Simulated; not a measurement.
# ScB (built on the sites of a database entry of LaIn): phonon inputs changed, part 2 of 2

Wanted: the effect of changed and faulty phonon settings on ScB (built on the sites of a database entry of LaIn).

DFT PBEsol, scalar-relativistic, plane waves, PAW.

So far, highest frequency on the path or at a solved wavevector (cm⁻¹): step 3 (phonons on a q mesh) 516.

The structure was built from a prototype and need not be the compound's stable phase.

## (5) Test: Gaussian smearing 0.3 eV

The change under test: Gaussian smearing 0.3 eV. Smearing changes how the states near the Fermi level or the gap screen a displacement. Against the base run the input also has a 2×2×2 q mesh.

Contents of input.yaml:

```yaml
crystal:
  lattice:
    - [2.9344102487, 0.0, 0.0]
    - [0.0, 2.9344102487, 0.0]
    - [0.0, 0.0, 2.9344102487]
  atoms:
    - { symbol: Sc, position: [0.5, 0.5, 0.5] }
    - { symbol: B, position: [0.0, 0.0, 0.0] }
kpoints:
  mp_grid: { grid: [12, 12, 12] }
hamiltonian:
  xc: pbesol
scf:
  occupations: { method: gaussian, width: 0.3 }
output:
  eigenvalues: true
phonons:
  method: dfpt
  qmesh: [2, 2, 2]
  temperatures: { t_max: 1000, t_step: 50 }
  qpath:
    path:
      - [[0.0, 0.0, 0.0], [0.0, 0.5, 0.0], [0.5, 0.5, 0.0], [0.0, 0.0, 0.0], [0.5, 0.5, 0.5], [0.0, 0.5, 0.0]]
      - [[0.5, 0.5, 0.5], [0.5, 0.5, 0.0]]
    npoints: 10
```

Run with:

```console
$ dft run input.yaml --threads 4 --pin off --max-ram 7168MiB --backend cpu --events-out ev --progress --plain --runs-dir out
```

Numbers of over 12 decimals in the logs are rounded to 6 here.

The program printed:

```text
[...]
Crystal: 2 atoms, lattice volume = 25.268 Å³
Basis set: ecut = 420 eV, 485 PW (Γ), exchange–correlation on 40×40×40 points (8 copies of the dense FFT grid, shifted against one another)
Bands: 11, of which v1, the nominal top of the filled ones, is band 7 counted from 1 (6 counted from 0)
Symmetry: 48 space group operations
k-points: 84 of 1728
[...]
SCF iter   1: F=—  HF=-2264.127802 eV  |F-HF|=—  |Δ(HF+E_count)|=         —  Δρ=1.20e-2  dr2=6.70e-2  ethr=1.77e-3  ⟨swp⟩=3.5  Hψ=3956  notcnv=0
[...]
SCF iter   7: F=-2264.111334 eV  HF=-2264.111334 eV  |F-HF|=9.09e-13  |Δ(HF+E_count)|=  5.59e-11  Δρ=5.36e-8  dr2=9.20e-13  ethr=1.00e-12  ⟨swp⟩=4.9  Hψ=3239  notcnv=0
[...]
SCF 1 converged in 7 iterations: F = -2264.111334 eV  dr2 = 9.20e-13
[...]
SCF iter   7: F=-2264.111334 eV  HF=-2264.111334 eV  |F-HF|=4.55e-13  |Δ(HF+E_count)|=    0.00e0  Δρ=6.04e-10  dr2=2.89e-17  ethr=1.00e-12  ⟨swp⟩=1.0  Hψ=2184  notcnv=0
SCF 2 converged in 7 iterations: F = -2264.111334 eV  dr2 = 2.89e-17
[...]
SCF converged after 7 iterations
Free energy (F): -2264.111334 eV
[...]
Internal energy: -2264.089594 eV  (E = F + TS)
E sigma→0 (E₀):  -2264.100464 eV
Entropy (-TS):   -0.021740 eV (-10.870 meV/atom)
Fermi energy:    12.258767 eV
[...]
--- Band table (eV; the first three rows and the last of 84) ---
  k-point 0: bands = [... 3 lower, -14.9484, 2.4495, 11.6973, 11.6973, 15.0850, 15.0850, 15.0850, 16.4948]
  k-point 1: bands = [... 3 lower, -14.9440, 2.5762, 11.5557, 11.7521, 14.7199, 14.7199, 15.0491, 16.5109]
  k-point 2: bands = [... 3 lower, -14.9322, 2.9451, 11.0295, 11.9075, 14.0938, 14.0938, 15.1779, 16.5552]
  k-point 83: bands = [... 3 lower, -15.3857, 8.4248, 8.4248, 8.4248, 9.9349, 17.8515, 17.8515, 19.4982]
[...]
ASR residual: 1.435e-5 → 0.000e0 eV/Å²; symmetrization residual: 2.313e-7 eV/Å²
  ASR residual per site (eV/Å²): 1.62e-6 1.44e-5
  Γ frequencies (cm⁻¹): 0.00 0.00 0.00 350.94 350.94 350.94
--- Phonons (arbitrary-q DFPT): 4 irreducible q on the 2×2×2 mesh ---
[...]
interpolated dispersion: 62 rows × 6 modes
[...]
```

It took 16 s on 4 threads of Arm Neoverse V2, shared host; peak memory 0.58 GiB.

This step gave:

- sum-rule residual before enforcement: 1.44e-5 eV/Å²
- highest frequency on the path or at a solved wavevector: 514.7 cm⁻¹
- mean frequency: 302.2 cm⁻¹
- highest optical mode at the zone centre (no LO-TO term): 350.9 cm⁻¹
- lowest optical zone-centre mode: 350.9 cm⁻¹
- lowest mode on the q mesh (acoustic modes at Γ apart): 79.73 cm⁻¹

Frequencies (cm⁻¹) solved at each irreducible wavevector; negative means imaginary. Frequencies by wavevector, by row:

```csv
q in reciprocal lattice units,star,mode 1,mode 2,mode 3,mode 4,mode 5,mode 6
0 0 0,1,0,0,0,350.9,350.9,350.9
0 0 -0.5,3,168.6,168.6,335.4,339.8,339.8,442
0 -0.5 -0.5,3,79.7,138.5,138.5,382.2,514.7,514.7
-0.5 -0.5 -0.5,1,303.7,303.7,303.7,467.9,467.9,467.9
```

Patterns of degenerate modes are one choice out of their space. Modes at Γ, with each element's share of the kinetic energy:

```csv
mode,frequency (cm⁻¹),symmetry,Sc %,B %
1,0.0,acoustic,81,19
2,0.0,acoustic,81,19
3,0.0,acoustic,81,19
4,350.9,T1u,19,81
5,350.9,T1u,19,81
6,350.9,T1u,19,81
```

With Gaussian smearing 0.3 eV the modes at Γ move by up to 1.6 cm⁻¹.

## (6) Test: first element's mass doubled

The change under test: first element's mass doubled. Force constants stay, and frequencies scale with the masses. Against the base run the input also has a 2×2×2 q mesh.

input.yaml: that of step 5 with these lines changed.

```diff
@@ -13,3 +13,3 @@
 scf:
-  occupations: { method: gaussian, width: 0.3 }
+  occupations: { method: methfessel_paxton, width: 0.15 }
 output:
@@ -25 +25,2 @@
     npoints: 10
+  masses: [{ species: Sc, mass: 89.912 }]
```

The program printed:

```text
[...]
Crystal: 2 atoms, lattice volume = 25.268 Å³
Basis set: ecut = 420 eV, 485 PW (Γ), exchange–correlation on 40×40×40 points (8 copies of the dense FFT grid, shifted against one another)
Bands: 11, of which v1, the nominal top of the filled ones, is band 7 counted from 1 (6 counted from 0)
Symmetry: 48 space group operations
k-points: 84 of 1728
[...]
SCF iter   1: F=—  HF=-2264.117174 eV  |F-HF|=—  |Δ(HF+E_count)|=         —  Δρ=1.22e-2  dr2=6.86e-2  ethr=1.77e-3  ⟨swp⟩=3.9  Hψ=4521  notcnv=0
[...]
SCF iter   7: F=-2264.100505 eV  HF=-2264.100505 eV  |F-HF|=4.55e-13  |Δ(HF+E_count)|=  6.28e-11  S|Δr|=    0.00e0  Δρ=5.95e-8  dr2=1.13e-12  ethr=1.00e-12  ⟨swp⟩=4.9  Hψ=3188  notcnv=0
[...]
SCF 1 converged in 7 iterations: F = -2264.100505 eV  dr2 = 1.13e-12
[...]
SCF iter   3: F=-2264.100505 eV  HF=-2264.100505 eV  |F-HF|=1.82e-12  |Δ(HF+E_count)|=  4.09e-12  S|Δr|=    0.00e0  Δρ=1.55e-7  dr2=2.47e-12  ethr=1.00e-12  ⟨swp⟩=1.0  Hψ=2184  notcnv=0
SCF 2 converged in 3 iterations: F = -2264.100505 eV  dr2 = 2.47e-12
[...]
SCF converged after 7 iterations
[...]
Free energy (F): -2264.100505 eV
[...]
Internal energy: -2264.099862 eV  (E = F + TS)
E sigma→0 (E₀):  -2264.100344 eV
Entropy (-TS):   -0.000643 eV (-0.321 meV/atom)
Fermi energy:    12.227879 eV
[...]
--- Band table (eV; the first three rows and the last of 84) ---
  k-point 0: bands = [... 3 lower, -14.9499, 2.4497, 11.6965, 11.6965, 15.0853, 15.0853, 15.0853, 16.4936]
  k-point 1: bands = [... 3 lower, -14.9456, 2.5764, 11.5550, 11.7513, 14.7199, 14.7199, 15.0492, 16.5097]
  k-point 2: bands = [... 3 lower, -14.9338, 2.9453, 11.0291, 11.9066, 14.0936, 14.0936, 15.1777, 16.5539]
  k-point 83: bands = [... 3 lower, -15.3872, 8.4248, 8.4248, 8.4248, 9.9353, 17.8500, 17.8500, 19.4980]
[...]
ASR residual: 1.618e-5 → 0.000e0 eV/Å²; symmetrization residual: 3.760e-7 eV/Å²
  ASR residual per site (eV/Å²): 1.99e-6 1.62e-5
  Γ frequencies (cm⁻¹): 0.00 0.00 0.00 332.02 332.02 332.02
--- Phonons (arbitrary-q DFPT): 4 irreducible q on the 2×2×2 mesh ---
[...]
interpolated dispersion: 62 rows × 6 modes
[...]
```

Run time: 15 s. Hardware: 4 threads; peak memory 0.57 GiB.

Numbers from this step:

- sum-rule residual before enforcement: 1.62e-5 eV/Å²
- highest frequency on the path or at a solved wavevector: 481.0 cm⁻¹
- mean frequency: 271.8 cm⁻¹
- highest optical mode at the zone centre (no LO-TO term): 332.0 cm⁻¹
- lowest optical zone-centre mode: 332.0 cm⁻¹
- lowest mode on the q mesh (acoustic modes at Γ apart): 56.67 cm⁻¹
- edges of the widest gap between branches, on path and mesh: 240.3, 332 cm⁻¹

Frequencies (cm⁻¹) solved at each irreducible wavevector; negative means imaginary. Frequencies by wavevector, by row:

```csv
q in reciprocal lattice units,star,mode 1,mode 2,mode 3,mode 4,mode 5,mode 6
0 0 0,1,0,0,0,332,332,332
0 0 -0.5,3,119.5,119.5,240.3,341.1,341.1,444
0 -0.5 -0.5,3,56.7,106.3,106.3,382.2,473.6,473.6
-0.5 -0.5 -0.5,1,214.5,214.5,214.5,481,481,481
```

With first element's mass doubled the modes at Γ move by up to 17.4 cm⁻¹.

## (7) Results

| Property | Result |
| --- | --- |
| highest optical mode at the zone centre (no LO-TO term), base | 349 cm⁻¹ |
| lowest optical zone-centre mode, base | 349 cm⁻¹ |
| highest optical mode at the zone centre (no LO-TO term), Gaussian smearing 0.3 eV | 351 cm⁻¹ |
| lowest optical zone-centre mode, Gaussian smearing 0.3 eV | 351 cm⁻¹ |
| highest optical mode at the zone centre (no LO-TO term), first element's mass doubled | 332 cm⁻¹ |
| lowest optical zone-centre mode, first element's mass doubled | 332 cm⁻¹ |

Of the tests that ran, the largest move (17.4 cm⁻¹) comes with first element's mass doubled. With field response on the run ended with an error: a field response asked of a metal. With Gaussian smearing 0.3 eV the modes at Γ move by up to 1.6 cm⁻¹. With first element's mass doubled the modes at Γ move by up to 17.4 cm⁻¹. With no gap, or one that is small against the smearing, the frequencies hang on the k mesh and the smearing, most of all near Kohn anomalies. The starting cell was built on a prototype and not taken from a measurement, so the phase need not exist. These are harmonic frequencies at zero temperature: anharmonic shifts, linewidths and thermal expansion are left out.

[Logs are printed without paths, hosts, clocks, repeated set-up lines and the standing remarks that a program may print on its own settings, such as how far it seeks lower states.]

[Hosts, paths, dates, database ids (printed as entryN), source tags and the programs' standing remarks are cut or masked in the printed files.]
